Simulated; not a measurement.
# From PBEsol to G0W0: Ti2CO2/Ti2CO2 (MXene bilayer), part 3 of 3

Aim: the quasiparticle gap of Ti2CO2/Ti2CO2 (MXene bilayer), starting from PBEsol.

PBEsol, then G0W0 on it, plane waves, PAW. Known limits of the many-body steps: finite bands, screening cutoff and k mesh; no spin-orbit coupling in G0W0; screening cutoff under 40 eV in some runs.

So far. Step 3 (The PBEsol band structure): Over mesh and path the gap is 0.209 eV, from k = Γ to k = (0.500, 0.000, 0.000). The least direct gap found is 0.630 eV, at k = Γ. The program's warnings for this run: xc potential rough in thin density. Step 4 (One-shot GW): Over 5 of 7 irreducible mesh points the G0W0 gap is 0.984 eV, from k = Γ to k = (0.000, -0.500, 0.000). The PBEsol gap of this run on the mesh is 0.196 eV.

In doubt: masses and optical values from hybrid runs of this build are listed as unsure (in some of the runs), which bears on the screening that GW takes from such a start.

**5. Spin-orbit coupling in PBEsol**

This run has two-component orbitals with spin-orbit coupling.

This step: DFT, PBEsol with spin-orbit coupling, plane waves, PAW; PAW set soft_1.

The input, input.yaml:

```yaml
crystal:
  lattice:
    - [2.9826688811, 0.0, 0.0]
    - [-1.4913344405, 2.5830670221, 0.0]
    - [0.0, 0.0, 46.4]
  atoms:
    - { symbol: C, position: [0.0, 0.0, 0.4225925787] }
    - { symbol: Ti, position: [0.3333333333, 0.6666666667, 0.4504337059] }
    - { symbol: Ti, position: [0.6666666667, 0.3333333333, 0.394745721] }
    - { symbol: O, position: [0.6666666667, 0.3333333333, 0.469926986] }
    - { symbol: O, position: [0.3333333333, 0.6666666667, 0.375140669] }
    - { symbol: C, position: [0.3333333333, 0.6666666667, 0.5774074213] }
    - { symbol: Ti, position: [0.6666666667, 0.3333333333, 0.605254279] }
    - { symbol: Ti, position: [0.0, 0.0, 0.5495662941] }
    - { symbol: O, position: [0.0, 0.0, 0.624859331] }
    - { symbol: O, position: [0.6666666667, 0.3333333333, 0.530073014] }
  periodic: [true, true, false]
kpoints:
  mp_grid: { grid: [9, 9, 1] }
  band_path:
    path: [[0.0, 0.0, 0.0], [0.5, 0.0, 0.0], [0.3333333333, 0.3333333333, 0.0]]
    npoints: 1
hamiltonian:
  xc: pbesol
  pseudopotentials: { kind: paw_fr, paw: { folder: soft_1 }, xc_functional: pbe }
scf:
  occupations: { method: fermi_dirac, width: 0.02 }
  n_extra_bands: 14
magnetization:
  noncollinear: true
  spin_orbit: true
output:
  eigenvalues: true
  forces: true
  stress: true
  write_density: true
  write_potential: true
  elf: true
  volumetric_format: npy
```

Started as:

```console
> dft run input.yaml --threads 4 --pin off --max-ram 17510MiB --backend cpu --events-out ev --progress --plain --runs-dir out
```

Numbers of over 12 decimals in the logs are rounded to 6 here.

Output:

```text
[...]
non-collinear run that drives no moment, with spin-orbit: no starting moment large enough to seed its density (crystal.atoms[].spin), no starting occupations that ask for one, no magnetisation constraint and no magnetic field, so the semilocal B_xc is pinned to zero
Crystal: 10 atoms, lattice volume = 357.486 Å³
Basis set: ecut = 420 eV, 6815 PW (Γ), exchange–correlation on 40×40×640 points (8 copies of the dense FFT grid, shifted against one another)
Bands: 94, of which v1, the nominal top of the filled ones, is band 80 counted from 1 (79 counted from 0)
Symmetry: 12 space group operations + 12 with time reversal
[...]
k-points: 12 of 81
Projection manifold: j_resolved (fully-relativistic pseudo-atomic orbitals)
[...]
SCF iter   1: F=—  HF=-12656.914333 eV  |F-HF|=—  |Δ(HF+E_count)|=         —  Δρ=1.15e-1  dr2=5.62e1  dr2_m=0.00e0 (ungated)  ethr=3.10e-3  |M|=0.00e0 ∫|m|=0.00e0 μB  |m|>n=0.0e0 m-floor=0.0e0 τ_xc=0.0e0  β_m=0.30  ⟨swp⟩=10.1  Hψ=4050  notcnv=0  defer=14
[...]
spin=Noncollinear: Resta preconditioning applied to the charge; magnetization (m_x, m_y, m_z) channels mix plain (no charge-response kernel on spin).
SCF iter   2: F=—  HF=-12644.259299 eV  |F-HF|=—  |Δ(HF+E_count)|=    1.27e1  Δρ=2.48e-2  dr2=3.14e0  dr2_m=0.00e0 (ungated)  ethr=3.10e-3  |M|=0.00e0 ∫|m|=0.00e0 μB  |m|>n=0.0e0 m-floor=0.0e0 τ_xc=0.0e0  β_m=0.32  ⟨swp⟩=5.4  Hψ=1692  notcnv=0  defer=116
[...]
site 7: m = (+0.0000, +0.0000, +0.0000) μB, |m| = 0.0000 μB  (R = 0.80 Å)
  site 8: m = (+0.0000, +0.0000, +0.0000) μB, |m| = 0.0000 μB  (R = 0.80 Å)
  site 9: m = (+0.0000, +0.0000, +0.0000) μB, |m| = 0.0000 μB  (R = 0.80 Å)
Free energy (F): -12643.521977 eV
[...]
Internal energy: -12643.521881 eV  (E = F + TS)
E sigma→0 (E₀):  -12643.521929 eV
Entropy (-TS):   -0.000097 eV (-0.010 meV/atom)
Fermi energy:    -5.710207 eV
[...]
--- Forces (eV/Å), atoms counted from 1 ---
  atom   1  C     -0.00000000    -0.00000000    -0.01346106
  atom   2  Ti    -0.00000000     0.00000000    -0.04676566
  atom   3  Ti     0.00000000    -0.00000000    -0.08631551
  atom   4  O      0.00000000     0.00000000     0.00060162
  atom   5  O      0.00000000    -0.00000000    -0.02927297
  atom   6  C      0.00000000     0.00000000     0.01346106
  atom   7  Ti    -0.00000000     0.00000000     0.08631551
  atom   8  Ti     0.00000000    -0.00000000     0.04676566
  atom   9  O     -0.00000000     0.00000000     0.02927297
  atom  10  O     -0.00000000    -0.00000000    -0.00060162
  max |Σ_I F_I| component: 2.78e-17 eV/Å
--- 2D stress c σ (N/m, compression-positive) ---
        4.776626      -0.000000       0.000000
        0.000000       4.776626       0.000000
        0.000000       0.000000       0.000000
  P = ½ c Tr σ = 4.7766 N/m
--- Band table (eV; the first three rows and the last of 12) ---
  k-point 0: bands = [... 76 lower, -5.8261, -5.8261, -5.8082, -5.8082, -5.1877, -5.1877, -5.1866, -5.1866, ... 10 higher]
  k-point 1: bands = [... 76 lower, -6.5462, -6.5462, -6.5336, -6.5336, -5.0472, -5.0472, -5.0243, -5.0243, ... 10 higher]
  k-point 2: bands = [... 76 lower, -7.1707, -7.1707, -7.0677, -7.0677, -5.2615, -5.2615, -5.2039, -5.2039, ... 10 higher]
  k-point 11: bands = [... 76 lower, -8.7905, -8.7905, -8.5522, -8.5522, -4.6334, -4.6334, -4.6332, -4.6332, ... 10 higher]
[key lines of the parts left out:]
SCF converged after 14 iterations
Magnetization: |M| = 0.0000 μB,  M = (+0.0000, +0.0000, +0.0000) μB
```

Wall time 78 s (4 threads of Arm Neoverse V1, shared host); peak memory 2.5 GiB.

This step gave:

```
gap                             : 0.2007 eV
valence top at                  : Γ
conduction bottom at            : M
least direct gap                : 0.6206 eV
cell height                     : 46.4 Å
thickness between outer atoms   : 11.59 Å
ionisation potential (top face) : 5.808 eV
electron affinity (top face)    : 5.607 eV
```

Over mesh and listed points the gap is 0.201 eV, from k = Γ to k = (0.500, 0.000, 0.000). The least direct gap found is 0.621 eV, at k = Γ. PBEsol+SOC against PBEsol: 0.201 − 0.209 = −0.008 eV, with the same mesh, set of files (read in its fully relativistic form for the spin-orbit run) and cutoff, and both edges at the same k points. The spin-orbit run sees mesh and listed points alone, so its gap is an upper bound: the coupling can move an edge off these points, and the change over the zone, its sign included where it is small, is not known. The program's warnings for this run: xc potential rough in thin density.

**6. The runs together**

Each gap is the least one over the points named; times are wall times on shared hosts, not benchmarks. A G0W0 time includes the run's own self-consistent start. Runs with listed points see these and the mesh alone, so an edge that moves elsewhere is missed. Rows marked * are further runs, not shown as steps, whose inputs differ from the G0W0 step on the same start in the columns given; solver thresholds can differ too. Rows marked ? have an edge level that the program doubts. Symmetry makes (0.500, 0.000, 0.000) and (0.000, -0.500, 0.000) one point.

| level | mesh | files, cutoff | bands summed, screening | points | gap (eV) | valence top | conduction bottom | least direct gap (eV) | time |
| --- | --- | --- | --- | --- | --- | --- | --- | --- | --- |
| PBEsol | 9×9×1 | soft_1 PAW, 420 eV | - | mesh and path | 0.209 | Γ | (0.500, 0.000, 0.000) | 0.630 | 11 s |
| PBEsol+SOC | 9×9×1 | soft_1 PAW, 420 eV | - | mesh and listed points | 0.201 | Γ | (0.500, 0.000, 0.000) | 0.621 | 78 s |
| G0W0@PBEsol*? | 6×6×1 | soft_1 PAW, 420 eV | 173, 30 eV | 5 of 7 irreducible mesh points | 0.943 | Γ | (0.000, -0.500, 0.000) | 1.700 | 60 s |
| G0W0@PBEsol? | 6×6×1 | soft_1 PAW, 420 eV | 371, 55 eV | 5 of 7 irreducible mesh points | 0.984 | Γ | (0.000, -0.500, 0.000) | 1.543 | 2.8 min |

**7. Results**

| Property | Result |
| --- | --- |
| PBEsol gap over mesh and path | 0.209 eV, from k = Γ to k = (0.500, 0.000, 0.000) |
| G0W0@PBEsol gap over 5 of 7 irreducible mesh points | 0.984 eV, from k = Γ to k = (0.000, -0.500, 0.000) |
| PBEsol+SOC gap over mesh and listed points | 0.201 eV |
| GW settings | 6×6×1 mesh, 331 empty bands, screening to 55 eV, PAW set soft_1 files |
| known limits | finite bands, screening cutoff and k mesh; no spin-orbit coupling in G0W0; screening cutoff under 40 eV in some runs |

In words: Over 5 of 7 irreducible mesh points the G0W0 gap is 0.984 eV, from k = Γ to k = (0.000, -0.500, 0.000). The PBEsol gap of this run on the mesh is 0.196 eV. Other states bound it: the two that bound the G0W0 gap lie 0.266 eV apart in PBEsol, so state for state the correction is 0.984 − 0.266 = +0.718 eV, while gap against gap it is 0.984 − 0.196 = +0.788 eV. The valence state moves by −5.284 − (−5.798) = +0.514 eV and the conduction state by −4.300 − (−5.532) = +1.232 eV, on the run's own scale; how far single levels stand from their limit in bands is not shown. Both edges that PBEsol shows over mesh and path lie at k points where levels were corrected. Levels at other points were not corrected, so a lower G0W0 gap elsewhere in the zone is not ruled out. From 173 bands and 30 eV to 371 bands and 55 eV the gap moves by 0.984 − 0.943 = +0.041 eV; bands and screening cutoff rise together, so their parts are not told apart. Two runs can't test a law of convergence, so the limit is not known. G0W0 on other starts in this series, not shown as steps and not all at these settings: 1.066 eV on HSE06 (6×6×1, soft_1 PAW, 193 bands, 33 eV). PBEsol+SOC against PBEsol: 0.201 − 0.209 = −0.008 eV, with the same mesh, set of files (read in its fully relativistic form for the spin-orbit run) and cutoff, and both edges at the same k points. The spin-orbit run sees mesh and listed points alone, so its gap is an upper bound: the coupling can move an edge off these points, and the change over the zone, its sign included where it is small, is not known. What spin-orbit coupling does to the G0W0 levels was not computed, so no sum with the G0W0 gap is formed. For the G0W0 step: the program marks 15 of the 30 corrected levels as in doubt (energies apart, Σc rises), among them the conduction bottom. The G0W0 runs are scalar-relativistic. No pair of G0W0 runs that differ in the mesh alone is shown (6×6×1 is a supercell whose nearest images lie 18 Å apart), so the error from the mesh is not known here. G0W0 is shown with one set of atomic data (soft_1 PAW), so the error from the files is not known here. A screening cutoff under 40 eV is crude: G0W0@PBEsol with 173 bands at 30 eV.

[Paths, hosts, dates, memory and timing lines, banners, echoed tables and standing remarks are left out of the program output.]

[Logs are printed without paths, hosts, clocks, repeated set-up lines and the standing remarks that a program may print on its own settings, such as how far it seeks lower states.]

[Runs of the session that timed out or met a known fault of the program may be left out.]

[Cells called generated may have been cut or substituted from an entry of the Crystallography Open Database or the Materials Project.]

[Hosts, paths, dates, database ids (printed as entryN), source tags and the programs' standing remarks are cut or masked in the printed files.]
